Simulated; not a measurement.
### Generalised stacking fault on (110) of a LiCl-LiBr solid solution (56 atoms) in motion

The cell holds 56 atoms: 28 Li, 10 Br and 18 Cl. Cell: a = 7.448 Å, b = 5.266 Å, c = 26.415 Å, α = 90.0°, β = 83.9°, γ = 90.0°. It derives from LiCl and LiBr. rock-salt LiCl (a = 5.2663 A), cell with z along [110], 2 x 1 x 7 periods; the third cell vector is tilted by 0.750 of 1/2[1-10] and lengthened by 0.2 A, so the cell holds one fault; displaced by a Gaussian of 0.01 A; 10 of 28 Cl sites given to Br at random (lattice constant by Vegard's rule between LiCl and LiBr). The structure's axis is c.

- method: Kohn-Sham DFT, LDA, PAW (set soft_2), plane waves
- program: unnamed code
- settings of one run: cutoff 420 eV, 2×3×1 k-mesh, Fermi-Dirac occupations, smearing width 0.05 eV, threads 4, repeats 1×1×1
- cost: 3 runs, 6.4 min in all on 4 threads of Intel Xeon Platinum 8488C (Sapphire Rapids), shared host (the runs of this entry)
- notes: The run spans 0.09 ps, too short for its means to be equilibrium values. The pressure of a single frame lacks the kinetic term, about 0.25 GPa here. The host structure and its lattice constant were typed by rule, without a check against the phase diagram.
- mean temperature, second half: 337.3 K
- temperature swing, second half: 14.02 K
- slope of the conserved energy against time, by least squares: 0.1152 meV/atom/ps
- free energy per atom: -919.1475 eV/atom
- density: 2.63 g/cm³
- pressure: -1.4 GPa
- r.m.s. force component: 0.3065 eV/Å
- spacing of highest filled and lowest empty level: 4.102 eV
- wall time of the 3 DFT runs: 6.4 min

Over the second half of 86 fs the temperature averages 337 K with swings of 14 K r.m.s. The conserved energy stays within 0.017 meV/atom, peak to peak. The mean temperature of 337 K lies well off the 600 K of the input, so the thermostat hasn't yet brought the run to equilibrium.

[Hosts, paths, dates, database ids (printed as entryN), source tags and the programs' standing remarks are cut or masked in the printed files.]
